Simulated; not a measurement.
### Random diamond-structure alloy of Si and Ge (64 atoms): cost and accuracy of settings

The cell holds 64 atoms: 33 Si and 31 Ge. Cell: a = 11.082 Å, b = 11.082 Å, c = 11.082 Å, α = 90.0°, β = 90.0°, γ = 90.0°. It derives from Si (diamond-structure) and Ge, repeated 2×2×2. diamond-structure Si, 2 x 2 x 2 conventional cells, 31 of 64 Si sites given to Ge at random (x = 0.484), lattice by Vegard's rule (a = 5.541 A); minimised with a classical potential.

- method: Kohn-Sham DFT, PBE, PAW (set soft_2), plane waves (and 3 further levels or steps)
- program: unnamed code
- settings of one run: cutoff 420 eV, 1×1×1 k-mesh, Gaussian occupations, smearing width 0.025 eV
- cost: 6 runs, 6.7 min in all on 4 threads of Arm Neoverse V2, shared host (the runs of this entry)
- notes: One k-point samples the zone, so gaps and level spacings can miss the band edges. At 64 atoms the run with support functions low takes roughly 6.7 times the time of plane waves (whose run also made extra analyses, so the like-for-like ratio is larger), in 11 SCF cycles against 8. The host structure and its lattice constant were typed by rule, without a check against the phase diagram. Only the Γ point is sampled, in a cell whose shortest periodic width is 11 Å.
- free energy per atom: -2408.0795 eV/atom
- density: 3.878 g/cm³
- pressure: 2.899 GPa
- r.m.s. force component: 0.05693 eV/Å
- spacing of highest filled and lowest empty level: 0.4241 eV
- wall time of the 6 DFT runs: 6.7 min

No finished run tests a higher cutoff or a denser k-mesh on its own, so convergence there is open. Of the numerical variants, support functions low (0.34 %) and cutoff 350 eV (0.72 %) stay within 1 % of the reference. Among the changes of functional, dispersion, potentials or spin set against this reference, JTH PAW set (1080 eV) moves the forces most, by 5.5 meV/Å r.m.s. (9.6 %).

[Hosts, paths, dates, database ids (printed as entryN), source tags and the programs' standing remarks are cut or masked in the printed files.]
